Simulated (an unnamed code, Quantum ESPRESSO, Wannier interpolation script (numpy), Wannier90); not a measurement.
**1T NiS2 monolayer: topological class of the filled bands**

Aim: the topological invariants of the filled bands of 1T NiS2 monolayer with spin–orbit coupling.

Program: the unnamed code. Level of theory: PBE, plane waves, spinors with spin–orbit coupling. Results are calculated unless marked as measured.

### 1. The starting structure

The cell holds 3 atoms: 1 Ni and 2 S. Its edges and angles: a = 3.142 Å, b = 3.142 Å, c = 15.640 Å, α = 90.0°, β = 90.0°, γ = 120.0°. own sheet built from covalent radii, 13 A of vacuum; start for a relaxation. Vacuum lies along c.

 

### 2. Coarse relaxation

The built sheet is only a guess, so atoms and in-plane cell are relaxed first, cheaply: no spin–orbit coupling and a coarse mesh. The height of the cell is held.

Input file input.yaml:

```yaml
crystal:
  lattice:
    - [3.14188, 0.0, 0.0]
    - [-1.57094, 2.720948, 0.0]
    - [0.0, 0.0, 15.64]
  atoms:
    - { symbol: Ni, position: [0.0, 0.0, 0.5] }
    - { symbol: S, position: [0.33333333, 0.66666667, 0.58448524] }
    - { symbol: S, position: [0.66666667, 0.33333333, 0.41551476] }
kpoints:
  mp_grid: { grid: [6, 6, 1] }
scf:
  occupations: { method: fermi_dirac, width: 0.05 }
  max_iter: 100
hamiltonian:
  xc: pbe
relax:
  adjacent_minimum: "off"
  f_tol: 0.05
  max_steps: 40
  cell: { fix: [c, alpha, beta] }
```

Launch:

```console
$ dft run input.yaml --threads 4 --pin off --max-ram 10240MiB --backend cpu --events-out ev --progress --plain --runs-dir out
```

Numbers of over 12 decimals in the logs are rounded to 6 here.

The program printed:

```text
Engine: dft, aarch64-unknown-linux-gnu
Pseudopotentials: kind: paw
Pseudopotential: Ni, paw, valence charge 18, recommended cutoff 420 eV (normal), Ni.paw
Pseudopotential: S, paw, valence charge 6, recommended cutoff 420 eV (normal), S.paw
Functional definition: PBE
  parameter kappa = 0.804
  parameter beta = 0.066725
  exchange = pbe_x(kappa = kappa, mu = beta*pi^2/3)
[...]
F+E_penalty+E_count = -7644.53947563 eV   max|allowed force component| = 1.917e-3 eV/Å   (the final SCF, on the basis selected at the relaxed cell)
  cell:  # Å, volume = 152.0551 Å³
    - [3.350556, 0.0, 0]
    - [-1.675278, 2.901666, 0]
    - [0, 0, 15.64]
  atoms:
    - { symbol: Ni, position: [0, 0, 0.500000] }
    - { symbol: S, position: [0.333333, 0.666667, 0.574663] }
    - { symbol: S, position: [0.666667, 0.333333, 0.425337] }
[key lines of the parts left out:]
SCF converged after 7 iterations
Free energy (F): -7644.539476 eV
Fermi energy:    -0.748590 eV
P = ⅓ Tr σ = 0.0079 GPa (0.079 kbar)
```

Run time: 3.7 s. Hardware: 4 threads of Arm Neoverse V1, shared host; peak memory 0.4 GiB; 12 s of CPU time.

Relaxation path:

```
step  energy less that of the first step (eV)  largest force component (eV/Å)  pressure (GPa)  volume (Å³)
   1                                   0.0000                          0.3648            1.89       133.70
   2                                  -0.2542                          0.1999            0.37       147.06
   3                                  -0.2713                          0.1280            0.00       153.35
   4                                  -0.2744                          0.0012           -0.01       151.84
  5*                                  -0.2772                          0.0006            0.04       151.84
   6                                  -0.2772                          0.0019            0.01       152.06
  7*                                  -0.2773                          0.0019            0.01       152.06
```

Relaxation steps marked * repeat the geometry before them on a plane-wave basis chosen anew for their cell, so energy and pressure can jump there.

The run keeps the 12 symmetry operations that it works with, so distortions that break them were not tested.

```csv
cell as run,before,after,change
a (Å),3.142,3.351,+6.6 %
b (Å),3.142,3.351,+6.6 %
```

The atoms that moved most (Å, along periodic axes as changes of fractional coordinates times the final cell, across vacuum about the mean position):

| atom | dx | dy | dz | length |
| --- | --- | --- | --- | --- |
| S2 | 0.000 | 0.000 | -0.154 | 0.154 |
| S3 | 0.000 | 0.000 | 0.154 | 0.154 |

The relaxed structure:

```xyz
3
Lattice="3.3506 0.0000 0.0000 -1.6753 2.9017 0.0000 0.0000 0.0000 15.6400" Properties=species:S:1:pos:R:3
Ni    0.0000    0.0000    7.8200
S     0.0000    1.9344    8.9877
S     1.6753    0.9672    6.6523
```

### 3. Relaxation

A finer mesh and a tighter force limit carry the relaxation on; a new start also renews the basis for the changed cell.

Input file input.yaml:

```yaml
crystal:
  lattice:
    - [3.3505555571, 0.0, 0.0]
    - [-1.6752777785, 2.9016662292, 0.0]
    - [0.0, 0.0, 15.64]
  atoms:
    - { symbol: Ni, position: [0.0, 0.0, 0.5] }
    - { symbol: S, position: [0.3333333333, 0.6666666667, 0.5746627657] }
    - { symbol: S, position: [0.6666666667, 0.3333333333, 0.4253372343] }
kpoints:
  mp_grid: { grid: [8, 8, 1] }
scf:
  occupations: { method: fermi_dirac, width: 0.05 }
  max_iter: 100
hamiltonian:
  xc: pbe
relax:
  adjacent_minimum: "off"
  f_tol: 0.01
  max_steps: 60
  cell: { fix: [c, alpha, beta] }
```

The program printed:

```text
[...]
Crystal: 3 atoms, lattice volume = 152.055 Å³
Basis set: ecut = 420 eV, 2993 PW (Γ), exchange–correlation on 48×48×216 points (8 copies of the dense FFT grid, shifted against one another)
Bands: 19, of which v1, the nominal top of the filled ones, is band 15 counted from 1 (14 counted from 0)
Symmetry: 12 space group operations
[...]
k-points: 10 of 64
[...]
-0.000000       0.000000      -0.006742
  P = ⅓ Tr σ = -0.0075 GPa (-0.075 kbar)
--- Relaxed structure (2 steps of the walk, 2 accepted, 1 SCFs on fresh bases) ---
[...]
cell:  # Å, volume = 151.8260 Å³
    - [3.348030, -2.8845830573248546e-11, 0]
    - [-1.674015, 2.899479, 0]
    - [0, 0, 15.64]
  atoms:
    - { symbol: Ni, position: [0, 0, 0.5] }
    - { symbol: S, position: [0.333333, 0.666667, 0.574811] }
    - { symbol: S, position: [0.666667, 0.333333, 0.425189] }
[key lines of the parts left out:]
SCF converged after 6 iterations
Free energy (F): -7644.552378 eV
Fermi energy:    -0.818253 eV
```

Wall time 2 s (4 threads); peak memory 0.4 GiB.

Little changed from the start: no atom moved by 0.005 Å and no cell edge by 0.1 %.

### 4. Self-consistent run, the unnamed code

Spin–orbit coupling can change the order of the bands, so the run uses two-component states.

Input file input.yaml:

```yaml
crystal:
  lattice:
    - [3.348030176, 0.0, 0.0]
    - [-1.674015088, 2.8994791851, 0.0]
    - [0.0, 0.0, 15.64]
  atoms:
    - { symbol: Ni, position: [0.0, 0.0, 0.5] }
    - { symbol: S, position: [0.3333333333, 0.6666666667, 0.5748108665] }
    - { symbol: S, position: [0.6666666667, 0.3333333333, 0.4251891335] }
kpoints:
  mp_grid: { grid: [7, 7, 1] }
  band_path:
    path:
      - [0.0, 0.0, 0.0]
      - [0.5, 0.0, 0.0]
      - [0.3333333333, 0.3333333333, 0.0]
      - [0.0, 0.0, 0.0]
    npoints: 15
scf:
  occupations: { method: fermi_dirac, width: 0.05 }
  n_extra_bands: 8
  max_iter: 120
hamiltonian:
  xc: pbe
magnetization:
  noncollinear: true
  spin_orbit: true
output:
  write_bands: true
  eigenvalues: true
checkpoint:
  write: ck
```

The program printed:

```text
[...]
non-collinear run that drives no moment, with spin-orbit: no starting moment large enough to seed its density (crystal.atoms[].spin), no starting occupations that ask for one, no magnetisation constraint and no magnetic field, so the semilocal B_xc is pinned to zero
Crystal: 3 atoms, lattice volume = 151.826 Å³
Basis set: ecut = 420 eV, 2993 PW (Γ)
[...]
k-point 0: bands = [... 26 lower, -1.1352, -1.1352, -1.0508, -1.0508, 0.7734, 0.7734, 0.7775, 0.7775, ... 4 higher]
  k-point 1: bands = [... 26 lower, -1.4665, -1.4665, -1.3379, -1.3379, -0.0795, -0.0795, 0.6566, 0.6566, ... 4 higher]
  k-point 2: bands = [... 26 lower, -2.0733, -2.0733, -1.7735, -1.7735, -0.3282, -0.3282, 0.5873, 0.5873, ... 4 higher]
  k-point 7: bands = [... 26 lower, -2.6611, -2.6611, -2.2784, -2.2784, -0.4072, -0.4072, 0.0722, 0.0722, ... 4 higher]
[key lines of the parts left out:]
SCF converged after 9 iterations
Magnetization: |M| = 0.0000 μB,  M = (+0.0000, +0.0000, +0.0000) μB
Free energy (F): -7644.876160 eV
Fermi energy:    -0.774534 eV
```

Wall time 14 s (4 threads); peak memory 0.72 GiB; 52 s of CPU time.

Read from the output:

```yaml
fermi_energy: -0.7745 eV
gap_the_smaller_of_mesh_and_path: 0.556 eV
```

The run, held to time reversal, converged; its Fermi energy lies at -0.77 eV on this program's zero.

### 5. Topological invariants

The run restarts from the converged density, follows the filled states over planes of the zone, and reads parities where the symmetry of the state allows it.

input.yaml, the sections that differ from step 4:

```yaml
kpoints:
  mp_grid: { grid: [7, 7, 1] }
checkpoint:
  read: ck
output:
  topological_invariants: true
# crystal, scf, hamiltonian, magnetization: as in step 4
```

The program printed:

```text
[...]
Crystal: 3 atoms, lattice volume = 151.826 Å³
Basis set: ecut = 420 eV, 2993 PW (Γ)
Bands: 38, of which v1, the nominal top of the filled ones, is band 30 counted from 1 (29 counted from 0)
Symmetry: 12 space group operations + 12 with time reversal
[...]
k-points: 8 of 49
[...]
--- Topological invariants of the lowest 30 bands, as many as the electrons (of this functional, at the state reached) ---
  two sampled axes: the sheet's index is ν = 0
  bands 30 and 31 are separated throughout the plane, as estimated from the states at the SCF's k-points
  smallest direct gap kept (no minimum is searched for): 0.8980 eV, known to 5.4e-4 eV, at k = (0.0052, 0.7857, 0.0000) in reciprocal vectors
  plane       ν
  k3 = 0      0
[key lines of the parts left out:]
Converged-ψ floor refinement (derivative, response, wavefunction or occupation consumer): ⟨swp⟩=7.4  Hψ=1330  notcnv=0
SCF converged after 4 iterations
Magnetization: |M| = 0.0000 μB,  M = (+0.0000, +0.0000, +0.0000) μB
Free energy (F): -7644.876160 eV
Fermi energy:    -0.774484 eV
```

It took 15 s on 4 threads; peak memory 0.78 GiB; 54 s of CPU time.

Planes of the zone:

```
normal   place  result
    b3  centre   ν = 0
```

Odd-parity filled bands at the time-reversal-invariant points:

| k | odd bands |
| --- | --- |
| (0.0, 0.0, 0.0) | 14 |
| (0.0, 0.5, 0.0) | 14 |
| (0.5, 0.0, 0.0) | 14 |
| (0.5, 0.5, 0.0) | 14 |

The Z₂ index is 0: no edge states are protected by time reversal.

### 6. Summary of results

```json
{
 "direct gap between filled and empty bands": "open",
 "Z₂ index of the sheet": "0"
}
```

In words: The Z₂ index is 0: no edge states are protected by time reversal.

[Logs and program files are shortened in this print: banners, set-up blocks, solver, clock and traceback lines can be left out without a mark of their own.]

[Logs are printed without paths, hosts, clocks, repeated set-up lines and the standing remarks that a program may print on its own settings, such as how far it seeks lower states.]

[Hosts, paths, dates, database ids (printed as entryN), source tags and the programs' standing remarks are cut or masked in the printed files.]

[Where a cell is said to come from a database of computed structures, the database is the Materials Project.]

[Lattice constants of own cells that a recipe calls measured were typed without a cited source.]

[This study's Quantum ESPRESSO runs used version 7.5.]
